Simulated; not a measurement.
Entries from a set of simulations; values are calculated unless marked as measured.

```json
{"subject": "Simulated STM of V monolayer on Cr(110), started antiferromagnetic", "lattice_ang": [[4.0729, 0.0, 0.0], [0.0, 2.88, 0.0], [0.0, 0.0, 25.1459]], "atoms": [["Cr", 0.0, 0.0, 0.338], ["Cr", 0.5, 0.5, 0.338], ["Cr", 0.0, 0.5, 0.419], ["Cr", 0.5, 0.0, 0.419], ["Cr", 1.0, 0.0, 0.499], ["Cr", 0.5, 0.5, 0.499], ["Cr", 1.0, 0.5, 0.5786], ["Cr", 0.5, 0.0, 0.5786], ["V", 1.0, 0.0, 0.6597], ["V", 0.5, 0.5, 0.6597]], "method": "plane-wave DFT, PBE, built-in PAW; Tersoff-Hamann images (and 1 further level or step)", "program": "unnamed code", "settings_of_one_run": "cutoff 420 eV, 16×20×1 k-mesh, Fermi-Dirac occupations, smearing width 0.05 eV, collinear spin, surface V monolayer on Cr(110), started antiferromagnetic, biases (-0.3, -1, -2, 0.3, 1, 2) V, heights (3.5) Å, PAW set soft 2, starting moments 0 0 0 0 0 0 0 0 3 -3 μB", "cost": "4 runs, 29 min in all on 4 threads of Arm Neoverse V2, shared host (the runs of this entry)", "notes": "The run is spin-polarised, with a total moment of 0.00 μB a cell (absolute 9.68). The program’s warnings: published levels not confirmed and xc potential rough in thin density. The in-plane cell was held at the value typed in, not relaxed.", "results": {"work_function": "4.91 eV", "filled_states_sample_bias_minus_0p3_v_setpoint_the_mean_density_at_3p5_a": "corrugation 0.017 Å, highest over Cr", "filled_states_sample_bias_minus_1_v_setpoint_the_mean_density_at_3p5_a": "corrugation 0.020 Å, highest over Cr", "filled_states_sample_bias_minus_2_v_setpoint_the_mean_density_at_3p5_a": "corrugation 0.024 Å, highest over Cr", "empty_states_sample_bias_plus_0p3_v_setpoint_the_mean_density_at_3p5_a": "corrugation 0.034 Å, highest over Cr", "empty_states_sample_bias_plus_1_v_setpoint_the_mean_density_at_3p5_a": "corrugation 0.010 Å, highest 1.1 Å off the nearest upper atom (V)", "empty_states_sample_bias_plus_2_v_setpoint_the_mean_density_at_3p5_a": "corrugation 0.041 Å, highest over V"}}
```

[Logs are printed without paths, hosts, clocks, repeated set-up lines and the standing remarks that a program may print on its own settings, such as how far it seeks lower states.]

[Hosts, paths, dates, database ids (printed as entryN), source tags and the programs' standing remarks are cut or masked in the printed files.]
